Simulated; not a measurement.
## linear Zn chain under tension and compression

Aim: how do moment and conductance of the linear Zn chain follow its length?

Program: an electronic-structure code. Level of theory: DFT PBEsol, plane waves, PAW; relaxation of a chain's period, in the first sound run; inputs show where later runs differ. Results are calculated unless marked as measured.

### 1. Set-up

The cell holds 1 atom: 1 Zn. Its edges and angles: a = 7.500 Å, b = 7.500 Å, c = 2.269 Å, α = 90.0°, β = 90.0°, γ = 90.0°. Vacuum lies along a and b. The structure's axis is c.

### 2. Relaxing the period

Band widths follow the bond lengths, so the chain is relaxed first. The atoms and the third cell vector are free; the box across stays fixed as vacuum. Moments are seeded so that a magnetic state can form if it lies lower. A Fermi-Dirac smearing is set since the result may be a metal. The pressure printed is a third of the stress's trace over the whole box, vacuum included; only the stress along the axis is relaxed.

Contents of input.yaml:

```yaml
crystal:
  lattice:
    - [7.5, 0.0, 0.0]
    - [0.0, 7.5, 0.0]
    - [0.0, 0.0, 2.2692]
  atoms:
    - { symbol: Zn, position: [0.5, 0.5, 0.0], spin: 0.5 }
magnetization:
  spin_polarized: true
kpoints:
  mp_grid: { grid: [1, 1, 36] }
scf:
  occupations: { method: fermi_dirac, width: 0.05 }
hamiltonian:
  xc: pbesol
relax:
  cell: { fix: [a, b, alpha, beta, gamma] }
  max_steps: 60
```

The run is started by

```console
> dft run input.yaml --threads 4 --pin off --max-ram 8192MiB --backend cpu --events-out ev --progress --plain --runs-dir out
```

Numbers of over 12 decimals in the logs are rounded to 6 here.

Log:

```text
Engine: dft, aarch64-unknown-linux-gnu
Pseudopotentials: kind: paw
Pseudopotential: Zn, paw, valence charge 12, recommended cutoff 420 eV (normal), Zn.paw
Functional definition: PBEsol
  exchange = pbesol_x
  correlation = pbesol_c
Crystal: 1 atoms, lattice volume = 127.643 Å³
Basis set: ecut = 420 eV, 2511 PW (Γ), exchange–correlation on 108×108×32 points (8 copies of the dense FFT grid, shifted against one another)
Bands: 11, of which v1, the nominal top of the filled ones, is band 6 counted from 1 (5 counted from 0)
Symmetry: 16 space group operations
Space group: P4/mmm (ITA 123), of the structure as read, at distance tolerance 5.0e-5 Å
Magnetic group: BNS 123.339 (UNI 999), of the structure as read, at distance tolerance 5.0e-5 Å
k-points: 19 of 36
Non-local potential: Zn, projectors of the file, l = 0: 2, l = 1: 2, l = 2: 3, l = 3: 1
PAW form: soft (Blöchl's): semilocal exchange-correlation on the pseudo side does not see the compensation charge
PAW frozen core: Zn, regenerated for the run's functional, and the local potential with it (the file was generated under x = pbe(κ = 0.804, μ = 0.219515), c = pbe(β = 0.066725))
PAW one-centre angular grid: Zn, 590 points (default); XC on 64 Gauss nodes
Initial density: superposition of atomic densities (neutral atoms: chi_scale 0, normalization atom)
Starting moments: Σ|m| = 0.5 μB on 1 of 1 site
Initial wavefunctions: pseudopotential atomic-orbital guess
Functional: x = pbesol(κ = 0.804, μ = 0.123457), c = pbesol(β = 0.046)
iter 1 solved again at ethr=2.27e-3 eV; its pass at ethr=3.10e-3 eV (dr2=2.73e-1 eV) is discarded
SCF iter   1: F=—  HF=-3279.530727 eV  |F-HF|=—  |Δ(HF+E_count)|=         —  Δρ=2.55e-2 (↑2.55e-2 ↓1.59e-2)  dr2=2.79e-1  dr2_m=4.52e-1  M=0.107 μB ∫|m|=0.107 μB  β_m=0.30  ethr=2.27e-3  ⟨swp⟩=1.0  Hψ=3369  notcnv=0
preconditioner: auto → LDOS  [metal: Δε(μ)=0.161 eV  Ē_g=11.332 eV  σ=0.050 eV  W_gap=0.46  n_scr=12 (ndim 8)  ℏωp=11.4 eV  f_vac=0.694  D(μ)=1.56/eV (n_scr^D=8)]
spin=Collinear: LDOS preconditioning applied to the charge; magnetization (m = ρ↑ − ρ↓) channel mixes plain (no charge-response kernel on spin).
SCF iter   2: F=—  HF=-3279.507429 eV  |F-HF|=—  |Δ(HF+E_count)|=   2.33e-2  Δρ=1.60e-2 (↑1.60e-2 ↓1.37e-2)  dr2=1.42e-1  dr2_m=2.31e-1  M=0.105 μB ∫|m|=0.105 μB  β_m=0.30  ethr=2.27e-3  ⟨swp⟩=2.9  Hψ=722  notcnv=0
SCF iter   3: F=—  HF=-3279.489795 eV  |F-HF|=—  |Δ(HF+E_count)|=   1.76e-2  Δρ=1.07e-2 (↑1.07e-2 ↓1.02e-2)  dr2=4.62e-2  dr2_m=1.17e-1  M=0.117 μB ∫|m|=0.117 μB  β_m=0.30  ethr=1.19e-3  ⟨swp⟩=2.0  Hψ=773  notcnv=0  defer=7
SCF iter   4: F=—  HF=-3279.487538 eV  |F-HF|=—  |Δ(HF+E_count)|=   2.26e-3  Δρ=7.74e-3 (↑7.05e-3 ↓7.74e-3)  dr2=5.34e-3  dr2_m=6.02e-2  M=0.114 μB ∫|m|=0.114 μB  β_m=0.30  ethr=3.85e-4  ⟨swp⟩=2.0  Hψ=572  notcnv=0  defer=20
SCF iter   5: F=—  HF=-3279.498162 eV  |F-HF|=—  |Δ(HF+E_count)|=   1.06e-2  Δρ=5.21e-3 (↑5.21e-3 ↓5.05e-3)  dr2=3.09e-4  dr2_m=3.08e-2  M=0.115 μB ∫|m|=0.115 μB  β_m=0.30  ethr=4.45e-5  ⟨swp⟩=2.6  Hψ=718  notcnv=0  defer=20
SCF iter   6: F=—  HF=-3279.499804 eV  |F-HF|=—  |Δ(HF+E_count)|=   1.64e-3  Δρ=3.73e-3 (↑3.73e-3 ↓3.62e-3)  dr2=1.60e-4  dr2_m=1.57e-2  M=0.119 μB ∫|m|=0.119 μB  β_m=0.30  ethr=2.58e-6  ⟨swp⟩=2.2  Hψ=672  notcnv=0  defer=20
SCF iter   7: F=—  HF=-3279.500841 eV  |F-HF|=—  |Δ(HF+E_count)|=   1.04e-3  Δρ=2.63e-3 (↑2.63e-3 ↓2.63e-3)  dr2=1.54e-5  dr2_m=8.08e-3  M=0.122 μB ∫|m|=0.123 μB  β_m=0.30  ethr=1.34e-6  ⟨swp⟩=2.7  Hψ=752  notcnv=0  defer=20
SCF iter   8: F=—  HF=-3279.501331 eV  |F-HF|=—  |Δ(HF+E_count)|=   4.90e-4  Δρ=1.90e-3 (↑1.87e-3 ↓1.90e-3)  dr2=1.57e-6  dr2_m=4.16e-3  M=0.126 μB ∫|m|=0.128 μB  β_m=0.30  ethr=1.28e-7  ⟨swp⟩=2.0  Hψ=644  notcnv=0  defer=20
Mixer restart at iter 8: flushing history
spin-set hold released at iteration 8 (site moments contracting): the magnetisation degrees of freedom join the quasi-Newton model from the next iteration; the mixer history was flushed
SCF iter   9: F=—  HF=-3279.501619 eV  |F-HF|=—  |Δ(HF+E_count)|=   2.88e-4  Δρ=1.37e-3 (↑1.35e-3 ↓1.37e-3)  dr2=1.29e-6  dr2_m=2.15e-3  M=0.130 μB ∫|m|=0.132 μB  β_m=0.65  ethr=1.31e-8  ⟨swp⟩=2.2  Hψ=663  notcnv=0  defer=20
SCF iter  10: F=—  HF=-3279.502094 eV  |F-HF|=—  |Δ(HF+E_count)|=   4.75e-4  Δρ=7.25e-5 (↑7.07e-5 ↓7.25e-5)  dr2=1.38e-6  dr2_m=5.78e-6  M=0.143 μB ∫|m|=0.149 μB  β_m=0.82  ethr=1.08e-8  ⟨swp⟩=3.4  Hψ=976  notcnv=0  defer=20
SCF iter  11: F=—  HF=-3279.502132 eV  |F-HF|=—  |Δ(HF+E_count)|=   3.86e-5  Δρ=4.42e-5 (↑4.42e-5 ↓4.20e-5)  dr2=7.37e-7  dr2_m=2.09e-6  M=0.147 μB ∫|m|=0.153 μB  β_m=0.91  ethr=1.08e-8  ⟨swp⟩=2.1  Hψ=688  notcnv=0  defer=20
SCF iter  12: F=—  HF=-3279.502154 eV  |F-HF|=—  |Δ(HF+E_count)|=   2.15e-5  Δρ=2.72e-5 (↑2.15e-5 ↓2.72e-5)  dr2=1.63e-6  dr2_m=1.16e-8  M=0.151 μB ∫|m|=0.157 μB  β_m=0.67  ethr=6.14e-9  ⟨swp⟩=2.6  Hψ=670  notcnv=0  defer=20
SCF iter  13: F=—  HF=-3279.502153 eV  |F-HF|=—  |Δ(HF+E_count)|=   8.32e-7  Δρ=4.56e-6 (↑4.56e-6 ↓2.78e-6)  dr2=9.02e-8  dr2_m=3.82e-9  M=0.151 μB ∫|m|=0.158 μB  β_m=0.74  ethr=8.33e-10  ⟨swp⟩=2.8  Hψ=1540  notcnv=0
SCF iter  14: F=—  HF=-3279.502153 eV  |F-HF|=—  |Δ(HF+E_count)|=  5.78e-10  Δρ=1.59e-6 (↑8.52e-7 ↓1.59e-6)  dr2=1.62e-8  dr2_m=5.61e-10  M=0.151 μB ∫|m|=0.158 μB  β_m=0.87  ethr=7.52e-10  ⟨swp⟩=3.5  Hψ=1065  notcnv=0
SCF iter  15: F=—  HF=-3279.502153 eV  |F-HF|=—  |Δ(HF+E_count)|=   1.12e-9  Δρ=5.29e-7 (↑5.29e-7 ↓3.21e-7)  dr2=4.49e-10  dr2_m=1.73e-10  M=0.151 μB ∫|m|=0.158 μB  β_m=0.93  ethr=1.35e-10  ⟨swp⟩=3.4  Hψ=1000  notcnv=0
SCF iter  16: F=-3279.502153 eV  HF=-3279.502153 eV  |F-HF|=5.68e-11  |Δ(HF+E_count)|=   1.98e-9  Δρ=8.49e-8 (↑8.49e-8 ↓7.25e-8)  dr2=7.18e-12  dr2_m=4.65e-12  M=0.151 μB ∫|m|=0.158 μB  ethr=3.74e-12  ⟨swp⟩=2.9  Hψ=841  notcnv=0
SCF 1 converged in 16 iterations: F = -3279.502153 eV  dr2 = 7.18e-12
  greatest PAW one-centre occupation: 0.986 electrons in one spin orbital (limit 2), on the Zn atom at site 0 (counted from 0), in its partial waves of l = 2
relax step   1: F+E_penalty+E_count = -3279.50215291 eV  Δ(F+E_penalty+E_count) = +0.000e0 eV  max|allowed force component| = 0.000e0 eV/Å  Δτ_max = 0.0000 Å  P = +1.098 GPa  Ω = 127.643 Å³  fix = [a, b, alpha, beta, gamma]  reactions: a -0.006, b -0.006 GPa  (16 SCF iters, dr2 threshold 1.00e-7 eV, accepted)
Crystal: 1 atoms, lattice volume = 130.986 Å³
Basis set: ecut = 420 eV, 2527 PW (Γ), exchange–correlation on 108×108×32 points (8 copies of the dense FFT grid, shifted against one another)
Initial density: handed on by an earlier stage of this run
[...]
relax step   5: F+E_penalty+E_count = -3279.61796595 eV  Δ(F+E_penalty+E_count) = -1.955e-4 eV  max|allowed force component| = 0.000e0 eV/Å  Δτ_max = 0.0000 Å  P = -0.042 GPa  Ω = 140.356 Å³  energy of the carried Pulay correction = -5.853e-4 eV  fix = [a, b, alpha, beta, gamma]  reactions: a -0.075, b -0.075 GPa  (8 SCF iters, dr2 threshold 3.14e-8 eV, accepted)
Basis set: ecut = 420 eV, 2745 PW (Γ), exchange–correlation on 108×108×36 points (8 copies of the dense FFT grid, shifted against one another)
Initial wavefunctions: pseudopotential atomic-orbital guess (no wavefunctions were taken with the density)
iter 1 solved again at ethr=3.20e-6 eV; its pass at ethr=3.10e-3 eV (dr2=3.84e-4 eV) is discarded
SCF iter   1: F=—  HF=-3279.610239 eV  |F-HF|=—  |Δ(HF+E_count)|=         —  Δρ=2.46e-4 (↑2.46e-4 ↓2.46e-4)  dr2=3.23e-5  dr2_m=1.55e-12  M=-0.000 μB ∫|m|=0.000 μB  β_m=0.30  ethr=3.20e-6  ⟨swp⟩=2.4  Hψ=3582  notcnv=0
preconditioner: auto → none  [insulator: Δε(μ)=0.347 eV  Ē_g=10.735 eV  σ=0.050 eV  W_gap=0.65  n_scr=12 (ndim 8)  ℏωp=10.9 eV  f_vac=0.709  D(μ)=0.92/eV (n_scr^D=4)  ε∞_Penn≈2.0]
SCF iter   2: F=—  HF=-3279.613762 eV  |F-HF|=—  |Δ(HF+E_count)|=   3.52e-3  Δρ=1.71e-4 (↑1.71e-4 ↓1.71e-4)  dr2=5.48e-6  dr2_m=1.54e-12  M=-0.000 μB ∫|m|=0.000 μB  β_m=0.36  ethr=2.69e-7  ⟨swp⟩=2.1  Hψ=656  notcnv=0
SCF iter   3: F=—  HF=-3279.616578 eV  |F-HF|=—  |Δ(HF+E_count)|=   2.82e-3  Δρ=9.64e-5 (↑9.64e-5 ↓9.64e-5)  dr2=4.59e-6  dr2_m=8.11e-13  M=-0.000 μB ∫|m|=0.000 μB  β_m=0.67  ethr=4.57e-8  ⟨swp⟩=2.1  Hψ=825  notcnv=0
SCF iter   4: F=—  HF=-3279.618341 eV  |F-HF|=—  |Δ(HF+E_count)|=   1.76e-3  Δρ=4.13e-5 (↑4.13e-5 ↓4.13e-5)  dr2=5.99e-6  dr2_m=5.60e-13  M=-0.000 μB ∫|m|=0.000 μB  β_m=0.58  ethr=3.83e-8  ⟨swp⟩=2.5  Hψ=857  notcnv=0
SCF iter   5: F=—  HF=-3279.618557 eV  |F-HF|=—  |Δ(HF+E_count)|=   2.16e-4  Δρ=1.28e-5 (↑1.28e-5 ↓1.28e-5)  dr2=1.57e-7  dr2_m=3.89e-13  M=-0.000 μB ∫|m|=0.000 μB  β_m=0.79  ethr=3.83e-8  ⟨swp⟩=2.0  Hψ=800  notcnv=0
SCF iter   6: F=—  HF=-3279.618616 eV  |F-HF|=—  |Δ(HF+E_count)|=   5.88e-5  Δρ=2.45e-6 (↑2.45e-6 ↓2.45e-6)  dr2=4.30e-8  dr2_m=6.27e-14  M=-0.000 μB ∫|m|=0.000 μB  β_m=0.78  ethr=1.31e-9  ⟨swp⟩=2.9  Hψ=852  notcnv=0
SCF iter   7: F=—  HF=-3279.618618 eV  |F-HF|=—  |Δ(HF+E_count)|=   2.21e-6  Δρ=3.45e-7 (↑3.45e-7 ↓3.42e-7)  dr2=9.59e-10  dr2_m=2.17e-14  M=-0.000 μB ∫|m|=0.000 μB  β_m=0.79  ethr=3.59e-10  ⟨swp⟩=2.1  Hψ=496  notcnv=0
SCF iter   8: F=—  HF=-3279.618954 eV  |F-HF|=—  |Δ(HF+E_count)|=   3.36e-4  Δρ=3.23e-6 (↑3.23e-6 ↓3.23e-6)  dr2=2.07e-7  dr2_m=1.18e-14  M=-0.000 μB ∫|m|=0.000 μB  β_m=0.79  ethr=7.99e-12  ⟨swp⟩=3.7  Hψ=1078  notcnv=0
SCF iter   9: F=—  HF=-3279.618954 eV  |F-HF|=—  |Δ(HF+E_count)|=   3.06e-9  Δρ=3.15e-6 (↑3.15e-6 ↓3.15e-6)  dr2=1.98e-7  dr2_m=1.21e-14  M=-0.000 μB ∫|m|=0.000 μB  β_m=0.56  ethr=7.99e-12  ⟨swp⟩=1.0  Hψ=418  notcnv=0
SCF iter  10: F=—  HF=-3279.618954 eV  |F-HF|=—  |Δ(HF+E_count)|=   2.22e-8  Δρ=2.48e-6 (↑2.48e-6 ↓2.48e-6)  dr2=1.23e-7  dr2_m=1.74e-14  M=-0.000 μB ∫|m|=0.000 μB  β_m=0.64  ethr=7.99e-12  ⟨swp⟩=2.1  Hψ=672  notcnv=0
SCF iter  11: F=—  HF=-3279.618954 eV  |F-HF|=—  |Δ(HF+E_count)|=   1.94e-8  Δρ=1.65e-6 (↑1.64e-6 ↓1.65e-6)  dr2=5.35e-8  dr2_m=2.06e-14  M=-0.000 μB ∫|m|=0.000 μB  β_m=0.82  ethr=7.99e-12  ⟨swp⟩=2.1  Hψ=670  notcnv=0
SCF iter  12: F=—  HF=-3279.618954 eV  |F-HF|=—  |Δ(HF+E_count)|=   1.34e-8  Δρ=5.72e-7 (↑5.69e-7 ↓5.72e-7)  dr2=6.41e-9  dr2_m=1.24e-14  M=-0.000 μB ∫|m|=0.000 μB  β_m=0.91  ethr=7.99e-12  ⟨swp⟩=2.4  Hψ=680  notcnv=0
SCF iter  13: F=—  HF=-3279.618954 eV  |F-HF|=—  |Δ(HF+E_count)|=   1.54e-9  Δρ=2.35e-7 (↑2.33e-7 ↓2.35e-7)  dr2=1.07e-9  dr2_m=4.34e-15  M=-0.000 μB ∫|m|=0.000 μB  β_m=0.95  ethr=7.99e-12  ⟨swp⟩=2.8  Hψ=584  notcnv=0
SCF iter  14: F=—  HF=-3279.618954 eV  |F-HF|=—  |Δ(HF+E_count)|=  3.00e-10  Δρ=4.56e-8 (↑4.47e-8 ↓4.56e-8)  dr2=4.07e-11  dr2_m=1.12e-15  M=-0.000 μB ∫|m|=0.000 μB  β_m=0.77  ethr=7.99e-12  ⟨swp⟩=2.1  Hψ=460  notcnv=0
SCF iter  15: F=-3279.618954 eV  HF=-3279.618954 eV  |F-HF|=3.64e-12  |Δ(HF+E_count)|=  4.09e-12  Δρ=2.29e-8 (↑2.21e-8 ↓2.29e-8)  dr2=9.26e-12  dr2_m=4.36e-16  M=-0.000 μB ∫|m|=0.000 μB  ethr=1.00e-12  ⟨swp⟩=3.9  Hψ=1571  notcnv=0
the starting moments were not kept: the SCF closed with an absolute magnetisation of 9.2e-8 μB, where they sum to 0.5 μB in size (1 site). That is at most 0.1 of that sum. Measured as dr2_m measures the in/out step, that magnetisation stands 6.9e-16 eV from none, at or under the dr2_threshold of 1.0e-11 eV: it is no larger than a step whose dr2_m would equal this threshold.
SCF 6 converged in 15 iterations: F = -3279.618954 eV  dr2 = 9.26e-12
relax step   6: F+E_penalty+E_count = -3279.61895424 eV  Δ(F+E_penalty+E_count) = -9.883e-4 eV  max|allowed force component| = 0.000e0 eV/Å  Δτ_max = 0.0000 Å  P = -0.034 GPa  Ω = 140.356 Å³  fix = [a, b, alpha, beta, gamma]  reactions: a -0.073, b -0.073 GPa  stress off target by 4.25e-2 GPa on what of the cell is left free  SCF on the basis re-selected at this cell (its energy is not comparable with the rows above)  (15 SCF iters)
basis re-selected at this cell: Δ(F+E_penalty+E_count) = -9.883e-4 eV, ΔP = +0.008 GPa vs the last step (what re-selecting the basis moved, of the pressure what is left beyond the Pulay correction that the steps carried, after the strain that the cell walked since its last selection, with what the two solves' SCF thresholds leave and, on support functions, any second-order correction that the steps lacked; it is no measure of the basis error at this ecutwfc). The dense FFT grid was sized anew with the basis: this SCF ran on 54×54×18 points, the steps before it on 54×54×16, so part of this shift can come from that change (see relax.cell in the input reference). [rest of the remark cut]
SCF converged after 15 iterations
Magnetization: -0.0000 μB (6.0000 up, 6.0000 down)
Absolute magnetization: 0.0000 μB (∫|ρ↑−ρ↓|, with the PAW one-centre terms)
Spin contamination: 0.0000 ħ² per cell (⟨S²⟩ above its minimum at these occupations)
Per-site moments (μB) at R_I (Å): [(-1.1299300946765509e-8, 1.029274)]
Free energy (F): -3279.618954 eV
Harris-Foulkes:  -3279.618954 eV  (|F-HF|=3.64e-12)
Internal energy: -3279.610824 eV  (E = F + TS)
E sigma→0 (E₀):  -3279.614889 eV
Entropy (-TS):   -0.008131 eV (-8.131 meV/atom)
Fermi energy:    -0.975634 eV
--- Per-component energies (eV) ---
  E_band       = -96.410404
  E_kinetic    = 130.016065
  E_local      = -3262.487483  (includes V_loc(G=0)·N_el)
  E_nonlocal   = 612.548644
  E_hartree    = 1432.626146
  E_xc         = -134.196373
  E_vxc        = -50.250843  (∫ρ·V_xc dr)
  E_paw        = -1788.059415  (= ΣΔE_a)
  E_vpaw       = -391.488860  (= ΣTr[D̂ρ^β])
  E_aug_tail   = -0.000358  (compensation charges beyond the density's cutoff)
  E_ewald      = -270.855403
  E_core_change = 0.797355  (= ΣΔE_core)
  E_smearing   = -0.008131  (= −TS)
  E_closure    = -0.000000  (closes the sum)
  Σ components = -3279.618954   (vs F -3279.618954, Δ=0.00e0)
--- Forces (eV/Å), atoms counted from 1 ---
  atom   1  Zn    -0.00000000    -0.00000000    -0.00000000
  max |Σ_I F_I| component: 5.05e-29 eV/Å
--- Stress (GPa, compression-positive) ---
       -0.072735       0.000000       0.000000
        0.000000      -0.072735      -0.000000
        0.000000      -0.000000       0.042521
  P = ⅓ Tr σ = -0.0343 GPa (-0.343 kbar)
--- Relaxed structure (5 steps of the walk, 5 accepted, 1 SCFs on fresh bases) ---
  F+E_penalty+E_count = -3279.61895424 eV   max|allowed force component| = 0.000e0 eV/Å   (the final SCF, on the basis selected at the relaxed cell)
  cell:  # Å, volume = 140.3556 Å³
    - [7.5, 0.0, 0.0]
    - [0.0, 7.5, 0.0]
    - [0.0, 0.0, 2.495211]
  atoms:
    - { symbol: Zn, position: [0.5, 0.5, 0.0] }
```

Elapsed: 9.7 s, on 4 threads of Arm Neoverse V1, shared host; peak memory 0.41 GiB; 35 s of CPU time.

The steps of the relaxation:

| step | energy less that of the first step (eV) | largest force component (eV/Å) | pressure (GPa) | volume (Å³) |
| --- | --- | --- | --- | --- |
| 1 | 0.0000 | 0.0000 | 1.10 | 127.64 |
| 2 | -0.0560 | 0.0000 | 0.70 | 130.99 |
| 3 | -0.1097 | 0.0000 | 0.17 | 137.18 |
| 4 | -0.1156 | 0.0000 | -0.01 | 139.83 |
| 5 | -0.1158 | 0.0000 | -0.04 | 140.36 |
| 6* | -0.1168 | 0.0000 | -0.03 | 140.36 |

Relaxation steps marked * repeat the geometry before them on a plane-wave basis chosen anew for their cell, so energy and pressure can jump there.

| cell as run | before | after | change |
| --- | --- | --- | --- |
| c (Å) | 2.269 | 2.495 | +10.0 % |

Final coordinates:

```xyz
1
Lattice="7.5000 0.0000 0.0000 0.0000 7.5000 0.0000 0.0000 0.0000 2.4952" Properties=species:S:1:pos:R:3
Zn    3.7500    3.7500    0.0000
```

This step gave:

```
energy at zero smearing    : -3279.6149 eV
cell length along the wire : 2.495 Å
```

The cell's length comes to 2.495 Å with no moment.

(Continued in part 2 of 3.)

[Logs are printed without paths, hosts, clocks, repeated set-up lines and the standing remarks that a program may print on its own settings, such as how far it seeks lower states.]

[Hosts, paths, dates, database ids (printed as entryN), source tags and the programs' standing remarks are cut or masked in the printed files.]
